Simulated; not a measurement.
# SrTiO3 (001), TiO2 faces on Al(100): work function and capacitance, part 3 of 5

Wanted: Δφ, ε and EOT of SrTiO3 (001), TiO2 faces on Al(100).

Plane-wave DFT, PBE-D3(BJ), built-in PAW (the session's first sound run).

So far, work function, upper face (eV): step 2 (the bare metal) 4.25; step 3 (16 atoms, units 1) 3.81.

**7. Film on the metal, relaxed, 21 atoms, units 2**

This step: plane-wave DFT, PBE-D3(BJ), built-in PAW.

System of this step: 2 units of SrTiO3 (001), TiO2 faces on Al(100). The cell holds 21 atoms: 8 Al, 3 Ti, 8 O and 2 Sr. Its edges and angles: a = 3.905 Å, b = 3.905 Å, c = 34.065 Å, α = 90.0°, β = 90.0°, γ = 90.0°. Regions: metal, 8 atoms (8 Al); film, 13 atoms (3 Ti, 8 O and 2 Sr). Vacuum lies along c.

The next thickness, treated alike, to see whether the work function has settled and what the added layers screen.

The input, input.yaml:

```yaml
crystal:
  lattice:
    - [3.905, 0.0, 0.0]
    - [0.0, 3.905, 0.0]
    - [0.0, 0.0, 34.0648006161]
  atoms:
    - { symbol: Al, position: [0.0, 0.5, 0.264202339] }
    - { symbol: Al, position: [0.5, 0.0, 0.264202339] }
    - { symbol: Al, position: [0.0, 0.0, 0.3254072632] }
    - { symbol: Al, position: [0.5, 0.5, 0.3254072632] }
    - { symbol: Al, position: [0.0, 0.5, 0.3866121873] }
    - { symbol: Al, position: [0.5, 0.0, 0.3866121873] }
    - { symbol: Al, position: [0.0, 0.0, 0.4478171115] }
    - { symbol: Al, position: [0.5, 0.5, 0.4478171115] }
    - { symbol: Ti, position: [0.5, 0.0, 0.5065287424] }
    - { symbol: O, position: [0.0, 0.0, 0.5065287424] }
    - { symbol: O, position: [0.5, 0.5, 0.5065287424] }
    - { symbol: Sr, position: [0.0, 0.5, 0.5638459721] }
    - { symbol: O, position: [0.5, 0.0, 0.5638459721] }
    - { symbol: Ti, position: [0.5, 0.0, 0.6211632017] }
    - { symbol: O, position: [0.0, 0.0, 0.6211632017] }
    - { symbol: O, position: [0.5, 0.5, 0.6211632017] }
    - { symbol: Sr, position: [0.0, 0.5, 0.6784804314] }
    - { symbol: O, position: [0.5, 0.0, 0.6784804314] }
    - { symbol: Ti, position: [0.5, 0.0, 0.735797661] }
    - { symbol: O, position: [0.0, 0.0, 0.735797661] }
    - { symbol: O, position: [0.5, 0.5, 0.735797661] }
kpoints:
  mp_grid: { grid: [10, 10, 1] }
hamiltonian:
  xc: pbe
  dispersion: d3bj
scf:
  occupations: { method: fermi_dirac, width: 0.1 }
  convergence: { dr2_threshold: 1.0e-09 }
efield:
  axis: 3
  dipole_correction: true
  ramp_position: 0.97
  ramp_width: 0.06
relax:
  f_tol: 0.01
  max_steps: 90
  constraints: [{ sites: [0, 1, 2, 3] }]
output:
  dos: { projected: true, e_range: [-8, 6] }
  bader: true
  write_potential: true
  write_density: true
  volumetric_format: npy
  elf: true
```

The run is started by

```sh
> dft run input.yaml --threads 8 --pin off --max-ram 12288MiB --backend cpu --events-out ev --progress --plain --runs-dir out
```

Numbers of over 12 decimals in the logs are rounded to 6 here.

Log:

```text
[...]
Crystal: 21 atoms, lattice volume = 519.455 Å³
Basis set: ecut = 420 eV, 10257 PW (Γ), exchange–correlation on 54×54×480 points (8 copies of the dense FFT grid, shifted against one another)
Bands: 85, of which v1, the nominal top of the filled ones, is band 64 counted from 1 (63 counted from 0)
Symmetry: 8 space group operations
[...]
k-points: 21 of 100
[...]
SCF iter   1: F=—  HF=-23450.287066 eV  |F-HF|=—  |Δ(HF+E_count)|=         —  Δρ=3.52e-3  dr2=1.71e0  ethr=1.77e-3  p=-0.059 e·Å  D=-2.04e-2 V/Å  ΔV_dip=0.70 eV  dr2_dipole=1.46e0  V_vac-E_F(+/−)=4.75/4.05 eV  ⟨swp⟩=8.2  Hψ=9313  notcnv=0  defer=17
[...]
SCF iter  13: F=-23450.232876 eV  HF=-23450.232876 eV  |F-HF|=6.32e-9  |Δ(HF+E_count)|=   4.41e-8  Δρ=3.23e-7  dr2=6.54e-10  ethr=1.00e-12  p=0.031 e·Å  D=1.09e-2 V/Å  ΔV_dip=-0.37 eV  dr2_dipole=4.27e-14  V_vac-E_F(+/−)=3.97/4.34 eV  ⟨swp⟩=17.6  Hψ=13926  notcnv=0
SCF 1 converged in 13 iterations: F = -23450.232876 eV  dr2 = 6.54e-10
[...]
relax step   1: F+E_penalty+E_count = -23450.23287645 eV  Δ(F+E_penalty+E_count) = +0.000e0 eV  max|allowed force component| = 1.941e0 eV/Å  Δτ_max = 0.0000 Å  (13 SCF iters, accepted)
[...]
SCF iter  13: F=-23450.381073 eV  HF=-23450.381073 eV  |F-HF|=6.98e-10  |Δ(HF+E_count)|=   3.25e-9  Δρ=2.27e-7  dr2=2.95e-10  ethr=1.00e-12  p=0.047 e·Å  D=1.65e-2 V/Å  ΔV_dip=-0.56 eV  dr2_dipole=6.01e-12  V_vac-E_F(+/−)=3.78/4.34 eV  ⟨swp⟩=16.0  Hψ=12330  notcnv=0
SCF 2 converged in 13 iterations: F = -23450.381073 eV  dr2 = 2.95e-10
relax step   2: F+E_penalty+E_count = -23450.38107285 eV  Δ(F+E_penalty+E_count) = -1.482e-1 eV  max|allowed force component| = 1.617e0 eV/Å  Δτ_max = 0.1949 Å  (13 SCF iters, accepted)
SCF iter   1: F=—  HF=-23450.462203 eV  |F-HF|=—  |Δ(HF+E_count)|=         —  Δρ=6.35e-3  dr2=9.68e-1  ethr=1.88e-3  p=0.047 e·Å  D=1.65e-2 V/Å  ΔV_dip=-0.56 eV  dr2_dipole=4.44e-3  V_vac-E_F(+/−)=3.74/4.30 eV  ⟨swp⟩=4.5  Hψ=4518  notcnv=0  defer=22
[...]
SCF iter  14: F=-23450.337800 eV  HF=-23450.337800 eV  |F-HF|=1.71e-10  |Δ(HF+E_count)|=  2.22e-10  Δρ=1.72e-7  dr2=2.01e-10  ethr=1.00e-12  p=-0.027 e·Å  D=-9.42e-3 V/Å  ΔV_dip=0.32 eV  dr2_dipole=6.94e-12  V_vac-E_F(+/−)=4.66/4.34 eV  ⟨swp⟩=9.0  Hψ=10383  notcnv=0
SCF 3 converged in 14 iterations: F = -23450.337800 eV  dr2 = 2.01e-10
relax step   3: F+E_penalty+E_count = -23450.33779962 eV  Δ(F+E_penalty+E_count) = +4.327e-2 eV  max|allowed force component| = 2.765e0 eV/Å  Δτ_max = 0.0928 Å  (14 SCF iters, rejected (line search))
[...]
relax step   4: F+E_penalty+E_count = -23450.45717533 eV  Δ(F+E_penalty+E_count) = -7.610e-2 eV  max|allowed force component| = 2.320e-1 eV/Å  Δτ_max = 0.0457 Å  (14 SCF iters, accepted)
[...]
relax step   5: F+E_penalty+E_count = -23450.46336484 eV  Δ(F+E_penalty+E_count) = -6.190e-3 eV  max|allowed force component| = 1.338e-1 eV/Å  Δτ_max = 0.0140 Å  (11 SCF iters, accepted)
[...]
relax step   6: F+E_penalty+E_count = -23450.46126139 eV  Δ(F+E_penalty+E_count) = +2.103e-3 eV  max|allowed force component| = 3.974e-1 eV/Å  Δτ_max = 0.0322 Å  (11 SCF iters, rejected (line search))
[...]
relax step   7: F+E_penalty+E_count = -23450.46759063 eV  Δ(F+E_penalty+E_count) = -4.226e-3 eV  max|allowed force component| = 2.218e-2 eV/Å  Δτ_max = 0.0154 Å  (12 SCF iters, accepted)
[...]
relax step   8: F+E_penalty+E_count = -23450.46782593 eV  Δ(F+E_penalty+E_count) = -2.353e-4 eV  max|allowed force component| = 1.310e-2 eV/Å  Δτ_max = 0.0084 Å  (10 SCF iters, accepted)
[...]
relax step   9: F+E_penalty+E_count = -23450.46783609 eV  Δ(F+E_penalty+E_count) = -1.016e-5 eV  max|allowed force component| = 1.059e-2 eV/Å  Δτ_max = 0.0017 Å  (8 SCF iters, accepted)
SCF iter   1: F=—  HF=-23450.467454 eV  |F-HF|=—  |Δ(HF+E_count)|=         —  Δρ=2.84e-5  dr2=8.59e-6  ethr=3.98e-7  p=0.026 e·Å  D=9.19e-3 V/Å  ΔV_dip=-0.31 eV  dr2_dipole=6.20e-7  V_vac-E_F(+/−)=4.03/4.34 eV  ⟨swp⟩=2.0  Hψ=2626  notcnv=0
[...]
SCF iter   7: F=-23450.467842 eV  HF=-23450.467842 eV  |F-HF|=1.20e-10  |Δ(HF+E_count)|=  3.67e-10  Δρ=2.41e-7  dr2=2.36e-10  ethr=1.00e-12  p=0.026 e·Å  D=9.19e-3 V/Å  ΔV_dip=-0.31 eV  dr2_dipole=1.22e-12  V_vac-E_F(+/−)=4.03/4.34 eV  ⟨swp⟩=10.2  Hψ=11643  notcnv=0
SCF 10 converged in 7 iterations: F = -23450.467842 eV  dr2 = 2.36e-10
relax step  10: F+E_penalty+E_count = -23450.46784169 eV  Δ(F+E_penalty+E_count) = -5.602e-6 eV  max|allowed force component| = 1.823e-3 eV/Å  Δτ_max = 0.0009 Å  (7 SCF iters, accepted)
[...]
SCF converged after 7 iterations
Free energy (F): -23450.467842 eV
[...]
Internal energy: -23450.292676 eV  (E = F + TS)
E sigma→0 (E₀):  -23450.380259 eV
Entropy (-TS):   -0.175166 eV (-8.341 meV/atom)
Fermi energy:    3.540794 eV
Dipole field:    D = 0.009190 V/Å  (p = 0.026381 e·Å, saw-weighted, corrected)
Work function:   Φ+ = 4.0277 eV   Φ− = 4.3407 eV
[...]
--- Forces (eV/Å), atoms counted from 1 ---
  atom   1  Al     0.00000000     0.00000000    -0.00115788
  atom   2  Al    -0.00000000     0.00000000    -0.01602557
  atom   3  Al    -0.00000000     0.00000000     0.00850867
  atom   4  Al     0.00000000     0.00000000     0.00850867
  atom   5  Al     0.00000000     0.00000000     0.00073521
  atom   6  Al    -0.00000000     0.00000000    -0.00024251
  atom   7  Al     0.00000000     0.00000000    -0.00045008
  atom   8  Al    -0.00000000     0.00000000    -0.00045008
  atom   9  Ti    -0.00000000     0.00000000     0.00182302
  atom  10  O      0.00000000     0.00000000    -0.00019868
  atom  11  O      0.00000000     0.00000000    -0.00019868
  atom  12  Sr    -0.00000000     0.00000000    -0.00022821
  atom  13  O     -0.00000000     0.00000000    -0.00003080
  atom  14  Ti    -0.00000000     0.00000000    -0.00105230
  atom  15  O     -0.00000000     0.00000000     0.00076874
  atom  16  O     -0.00000000     0.00000000     0.00076874
  atom  17  Sr     0.00000000     0.00000000    -0.00025890
  atom  18  O     -0.00000000     0.00000000    -0.00038708
  atom  19  Ti    -0.00000000     0.00000000     0.00089048
  atom  20  O     -0.00000000     0.00000000    -0.00064647
  atom  21  O      0.00000000     0.00000000    -0.00064647
  max |Σ_I F_I| component: 2.98e-5 eV/Å
--- Band table (eV; the first three rows and the last of 21) ---
  k-point 0: bands = [... 60 lower, 2.4101, 2.8353, 2.8933, 3.4230, 3.4230, 3.4824, 3.5858, 3.8378, ... 17 higher]
  k-point 1: bands = [... 60 lower, 2.4876, 2.9256, 3.1527, 3.4472, 3.6830, 3.7658, 3.7897, 4.0667, ... 17 higher]
  k-point 2: bands = [... 60 lower, 2.5588, 2.7176, 3.1934, 3.5256, 3.9473, 4.0786, 4.2099, 4.2790, ... 17 higher]
  k-point 20: bands = [... 60 lower, 1.2200, 1.2200, 1.4432, 2.2983, 2.9421, 3.5646, 4.1922, 4.1922, ... 17 higher]
--- Relaxed structure (10 steps of the walk, 8 accepted, 0 SCFs on fresh bases) ---
  F+E_penalty+E_count = -23450.46784169 eV   max|allowed force component| = 1.823e-3 eV/Å
  atoms:
    - { symbol: Al, position: [0.0, 0.500000, 0.264202] }
    - { symbol: Al, position: [0.500000, 0.0, 0.264202] }
    - { symbol: Al, position: [0.0, 0.0, 0.325407] }
    - { symbol: Al, position: [0.500000, 0.500000, 0.325407] }
    - { symbol: Al, position: [0, 0.500000, 0.388128] }
    - { symbol: Al, position: [0.500000, 0.0, 0.385123] }
    - { symbol: Al, position: [0, 0.0, 0.447077] }
    - { symbol: Al, position: [0.500000, 0.500000, 0.447077] }
    - { symbol: Ti, position: [0.500000, 0.0, 0.507512] }
    - { symbol: O, position: [0, 0.0, 0.504109] }
    - { symbol: O, position: [0.500000, 0.500000, 0.504109] }
    - { symbol: Sr, position: [0, 0.500000, 0.566447] }
    - { symbol: O, position: [0.500000, 0.0, 0.563323] }
    - { symbol: Ti, position: [0.500000, 0.0, 0.621562] }
    - { symbol: O, position: [0, 0.0, 0.620721] }
    - { symbol: O, position: [0.500000, 0.500000, 0.620721] }
    - { symbol: Sr, position: [0, 0.500000, 0.683573] }
    - { symbol: O, position: [0.500000, 0.0, 0.679426] }
    - { symbol: Ti, position: [0.500000, 0.0, 0.733798] }
    - { symbol: O, position: [0, 0.0, 0.736358] }
    - { symbol: O, position: [0.500000, 0.500000, 0.736358] }
--- Bader charges: 21 sites ---
  site symbol  charge [e]  shift [e]
     0     Al      0.0277     0.0001
     1     Al      0.0092     0.0001
     2     Al     -0.0199     0.0000
     3     Al     -0.0199     0.0000
     4     Al      0.1742     0.0000
     5     Al      0.0324     0.0000
     6     Al      0.3447     0.0004
     7     Al      0.3446     0.0004
     8     Ti      1.9280     0.0036
     9      O     -1.4354     0.0008
    10      O     -1.4354     0.0008
    11     Sr      1.5909     0.0000
    12      O     -1.2740     0.0016
    13     Ti      2.1965     0.0037
    14      O     -1.2792     0.0013
    15      O     -1.2793     0.0013
    16     Sr      1.5806     0.0000
    17      O     -1.2380     0.0023
    18     Ti      2.1888     0.0045
    19      O     -1.2183     0.0014
    20      O     -1.2183     0.0014
  estimated error of the sums over rays = 6.0e-4 e
```

The job ended after 3.4 min (8 threads of Arm Neoverse V1, shared host; peak memory 2.5 GiB).

Step by step:

| step | energy less that of the first step (eV) | largest force component (eV/Å) |
| --- | --- | --- |
| 1 | 0.0000 | 1.9411 |
| 2 | -0.1482 | 1.6166 |
| 3 | -0.1049 | 2.7653 |
| 4 | -0.2243 | 0.2320 |
| 5 | -0.2305 | 0.1338 |
| 6 | -0.2284 | 0.3974 |
| 7 | -0.2347 | 0.0222 |
| 8 | -0.2350 | 0.0131 |
| 9 | -0.2350 | 0.0106 |
| 10 | -0.2350 | 0.0018 |

Relaxation steps 3, 6 were tried and not accepted.

Forces are held to the 8 operations that the run works with; a distortion that breaks them can't arise in this run.

The atoms that moved most (Å):

| atom | dx | dy | dz | length |
| --- | --- | --- | --- | --- |
| Sr17 | 0.000 | 0.000 | 0.173 | 0.173 |
| Sr12 | 0.000 | 0.000 | 0.089 | 0.089 |
| O11 | 0.000 | 0.000 | -0.082 | 0.082 |
| O10 | 0.000 | 0.000 | -0.082 | 0.082 |
| Ti19 | 0.000 | 0.000 | -0.068 | 0.068 |
| Al5 | 0.000 | 0.000 | 0.052 | 0.052 |
| Al6 | 0.000 | 0.000 | -0.051 | 0.051 |
| Ti9 | 0.000 | 0.000 | 0.033 | 0.033 |

This step gave:

- energy at zero smearing: -23450.3803 eV
- work function, upper face: 4.028 eV
- work function, lower face: 4.341 eV
- dipole along the normal: 0.02638 e·Å
- step between the vacuum levels: -0.3130 eV

The density of states has structure finer than the step of the table below, so its rows give means over 0.5 eV, whole bins alone (the curve runs from -8 to 2 eV). Peaks (eV: height): -6.07: 23.1, -5.54: 20.0, -3.54: 31.9, -3.40: 24.6, -2.60: 20.6, 1.51: 24.1, 1.72: 20.1.

Density of states against energy, zero at the Fermi level; means over each step:

energy (eV), density of states (states/eV a cell) and a bar from the least value:
```
     -7.5        3.7 
     -7.0        5.5 ####
     -6.5        8.1 ##########
     -6.0       13.7 #######################
     -5.5       15.2 ###########################
     -5.0       13.9 ########################
     -4.5       11.3 ##################
     -4.0        9.3 #############
     -3.5       16.6 ##############################
     -3.0       11.2 #################
     -2.5        9.8 ##############
     -2.0        5.1 ###
     -1.5        4.0 #
     -1.0        4.0 #
     -0.5        4.3 #
      0.0        5.2 ###
      0.5        6.7 #######
      1.0       10.0 ###############
      1.5       14.7 ##########################
```

Projected DOS per atom over height of the atomic layer and energy from the Fermi level. Layers: Al2 Al2 Al2 Al2 TiO2 SrO TiO2 SrO TiO2 from below.

Ten even steps from '0' (0.00 states/eV) to '9' (1.48 states/eV), each cell a mean:
```
322271917
212160515
333250303
212130201
322220100
322210000
322200000
322200001
221100003
222100225
322210549
222123716
222155916
111132316
222134436
111136786
111175865
122163852
111174430
111171000
121240000
111110000
```
Columns: height of the atomic layer (Å) from 9 to 25.1 (not evenly spaced); rows upwards: energy from the Fermi level (eV) from -7.95 to 1.95.

Electrostatic potential energy in the ca plane at fractional y = 0.000, with atoms of Al and Ti and O within 0.2 Å of it. With pseudopotentials it is smooth inside the atoms' cores, unlike the true potential.

Ten even steps from '0' (-39 eV) to '9' (8 eV), each cell a mean:
```
76573005999999940069999998301799999999999999
55788568999999985689999999757999999999999999
78887556899999875578999998656899999999999999
99873112684248631137842575212579999999999999
99862001450016510015500153000378999999999999
99862001561027510026610263101378999999999999
88885324787688742358876886323689999999999999
66888778899999987789999998777899999999999999
65686227999999962379999999523899999999999999
86572004999999820049999998200599999999999999
```
Columns run along c (16.0 Å, from fractional 0.45 to 0.92 of the cell; values clipped at the 3rd and 97th percentile), rows up along a (3.9 Å). Atoms in or near the plane, at fractional coordinates: Al at (0.45, 0.00), Ti at (0.51, 0.50), O at (0.50, 0.00), O at (0.56, 0.50), Ti at (0.62, 0.50), O at (0.62, 0.00), O at (0.68, 0.50), Ti at (0.73, 0.50), O at (0.74, 0.00).

ELF in the ca plane at fractional y = 0.000, with atoms of Al and Ti and O within 0.2 Å of it. It is the smooth field of the valence electrons, not physical close to the nuclei.

Ten even steps from '0' (0.02) to '9' (0.80), each cell a mean:
```
34540104643345510016997983000059979830001698
55664247765556653344688841122026888511211268
67766667775566667763122211688511232016884112
14654445641035445662267733999933776249998257
21443334511203323542560454956945506459569462
02543345520114434552474654988944637459789365
46665556763356556763135522899721464138997125
66676567766666666653344321355213444213542124
45652015654445630025899972000038999720000489
33530203543235511116974894000169749940001697
```
Columns run along c (16.0 Å, from fractional 0.27 to 0.74 of the cell), rows up along a (3.9 Å). Atoms in or near the plane, at fractional coordinates: Al at (0.33, 0.00), Al at (0.39, 0.50), Al at (0.45, 0.00), Ti at (0.51, 0.50), O at (0.50, 0.00), O at (0.56, 0.50), Ti at (0.62, 0.50), O at (0.62, 0.00), O at (0.68, 0.50), Ti at (0.73, 0.50), O at (0.74, 0.00).

Valence density in the ca plane at fractional y = 0.000, with atoms of Al and Ti and O within 0.2 Å of it. It is the smooth field of the valence electrons, not physical close to the nuclei.

Values in units of 1e0 e/Å³, 6 rows by 16 columns, each cell a mean:
```
0.2 0.2 0.2 0.2 0.1 1.5 2.5 0.1 0.1 1.4 2.5 0.1 0.1 1.6 2.3 0.1
0.2 0.2 0.2 0.2 0.2 0.5 1.0 0.4 0.5 0.6 1.0 0.4 0.5 0.7 0.8 0.0
0.2 0.1 0.1 0.2 0.2 2.2 6.3 2.0 3.7 3.0 5.5 2.1 3.6 4.3 4.2 0.0
0.2 0.2 0.1 0.2 0.2 1.6 4.5 1.4 2.6 2.1 4.0 1.5 2.5 3.1 3.0 0.0
0.2 0.2 0.2 0.2 0.2 0.5 0.8 0.2 0.3 0.5 0.8 0.2 0.3 0.6 0.7 0.0
0.1 0.2 0.1 0.2 0.1 2.0 3.5 0.1 0.1 2.0 3.5 0.1 0.1 2.3 3.2 0.1
```
Columns run along c (16.0 Å, from fractional 0.33 to 0.80 of the cell), rows up along a (3.9 Å). Atoms in or near the plane, at fractional coordinates: Al at (0.39, 0.50), Al at (0.45, 0.00), Ti at (0.51, 0.50), O at (0.50, 0.00), O at (0.56, 0.50), Ti at (0.62, 0.50), O at (0.62, 0.00), O at (0.68, 0.50), Ti at (0.73, 0.50), O at (0.74, 0.00).

The relaxation took 10 steps and lowered the energy by 0.23 eV; the largest force on the free atoms ends at 0.0018 eV/Å.

The work function is now 4.03 eV, -0.22 eV from the bare metal.

**8. Atoms held, 21 atoms, units 2, field 0.1 V/Å**

The input, input.yaml:

```yaml
crystal:
  lattice:
    - [3.905, 0.0, 0.0]
    - [0.0, 3.905, 0.0]
    - [0.0, 0.0, 34.0648006161]
  atoms:
    - { symbol: Al, position: [0.0, 0.5, 0.264202339] }
    - { symbol: Al, position: [0.5, 0.0, 0.264202339] }
    - { symbol: Al, position: [0.0, 0.0, 0.3254072632] }
    - { symbol: Al, position: [0.5, 0.5, 0.3254072632] }
    - { symbol: Al, position: [0.0, 0.5, 0.3881284802] }
    - { symbol: Al, position: [0.5, 0.0, 0.3851226235] }
    - { symbol: Al, position: [0.0, 0.0, 0.4470769113] }
    - { symbol: Al, position: [0.5, 0.5, 0.4470769113] }
    - { symbol: Ti, position: [0.5, 0.0, 0.5075119059] }
    - { symbol: O, position: [0.0, 0.0, 0.5041086619] }
    - { symbol: O, position: [0.5, 0.5, 0.5041086619] }
    - { symbol: Sr, position: [0.0, 0.5, 0.5664469317] }
    - { symbol: O, position: [0.5, 0.0, 0.5633233374] }
    - { symbol: Ti, position: [0.5, 0.0, 0.6215621865] }
    - { symbol: O, position: [0.0, 0.0, 0.6207211332] }
    - { symbol: O, position: [0.5, 0.5, 0.6207211332] }
    - { symbol: Sr, position: [0.0, 0.5, 0.6835728196] }
    - { symbol: O, position: [0.5, 0.0, 0.6794262648] }
    - { symbol: Ti, position: [0.5, 0.0, 0.7337984295] }
    - { symbol: O, position: [0.0, 0.0, 0.7363576521] }
    - { symbol: O, position: [0.5, 0.5, 0.7363576521] }
kpoints:
  mp_grid: { grid: [10, 10, 1] }
hamiltonian:
  xc: pbe
  dispersion: d3bj
scf:
  occupations: { method: fermi_dirac, width: 0.1 }
  convergence: { dr2_threshold: 1.0e-10 }
efield:
  axis: 3
  dipole_correction: true
  ramp_position: 0.97
  ramp_width: 0.06
  amplitude: 0.1
output:
  write_potential: true
  write_density: true
  volumetric_format: npy
```

Log:

```text
[...]
Crystal: 21 atoms, lattice volume = 519.455 Å³
Basis set: ecut = 420 eV, 10257 PW (Γ)
Bands: 85, of which v1, the nominal top of the filled ones, is band 64 counted from 1 (63 counted from 0)
Symmetry: 8 space group operations
[...]
k-points: 21 of 100
[...]
k-point 0: bands = [... 60 lower, 2.3792, 2.8041, 2.8623, 3.3966, 3.3966, 3.4521, 3.5566, 3.8065, ... 17 higher]
  k-point 1: bands = [... 60 lower, 2.4566, 2.8944, 3.1218, 3.4209, 3.6528, 3.7414, 3.7608, 4.0505, ... 17 higher]
  k-point 2: bands = [... 60 lower, 2.5227, 2.6867, 3.1621, 3.4999, 3.9175, 4.0555, 4.1850, 4.2504, ... 17 higher]
  k-point 20: bands = [... 60 lower, 1.1919, 1.1919, 1.4186, 2.3130, 2.9086, 3.5293, 4.1584, 4.1584, ... 17 higher]
[key lines of the parts left out:]
SCF converged after 22 iterations
Free energy (F): -23450.477967 eV
Fermi energy:    3.509972 eV
Dipole field:    D = 0.062879 V/Å  (p = 0.180506 e·Å, saw-weighted, corrected)
```

Wall time 46 s (8 threads); peak memory 2.4 GiB; 6 min of CPU time.

The dipole is 0.181 e·Å.

**9. Single point, 21 atoms, units 2, field -0.1 V/Å**

Edit input.yaml of step 8 so:

```diff
@@ -40,3 +40,3 @@
   ramp_width: 0.06
-  amplitude: 0.1
+  amplitude: -0.1
 output:
```

Log:

```text
[...]
Crystal: 21 atoms, lattice volume = 519.455 Å³
Basis set: ecut = 420 eV, 10257 PW (Γ)
Bands: 85, of which v1, the nominal top of the filled ones, is band 64 counted from 1 (63 counted from 0)
Symmetry: 8 space group operations
[...]
k-points: 21 of 100
[...]
k-point 0: bands = [... 60 lower, 2.4396, 2.8651, 2.9227, 3.4480, 3.4480, 3.5111, 3.6137, 3.8677, ... 17 higher]
  k-point 1: bands = [... 60 lower, 2.5170, 2.9553, 3.1822, 3.4721, 3.7118, 3.7889, 3.8175, 4.0816, ... 17 higher]
  k-point 2: bands = [... 60 lower, 2.5933, 2.7470, 3.2232, 3.5500, 3.9756, 4.1001, 4.2343, 4.3065, ... 17 higher]
  k-point 20: bands = [... 60 lower, 1.2475, 1.2475, 1.4667, 2.2843, 2.9741, 3.5986, 4.2246, 4.2246, ... 17 higher]
[key lines of the parts left out:]
SCF converged after 23 iterations
Free energy (F): -23450.472692 eV
Fermi energy:    3.570114 eV
Dipole field:    D = -0.044523 V/Å  (p = -0.127813 e·Å, saw-weighted, corrected)
```

It took 47 s on 8 threads; peak memory 2.4 GiB.

The dipole is -0.128 e·Å.

[end of part 3 of 5]

[Logs are printed without paths, hosts, clocks, repeated set-up lines and the standing remarks that a program may print on its own settings, such as how far it seeks lower states.]

[Hosts, paths, dates, database ids (printed as entryN), source tags and the programs' standing remarks are cut or masked in the printed files.]

[Maps of the electrostatic potential energy from the program leave out the sawtooth potential of an applied field or a dipole correction, so their vacuum need not be flat; planar profiles and work functions include it.]
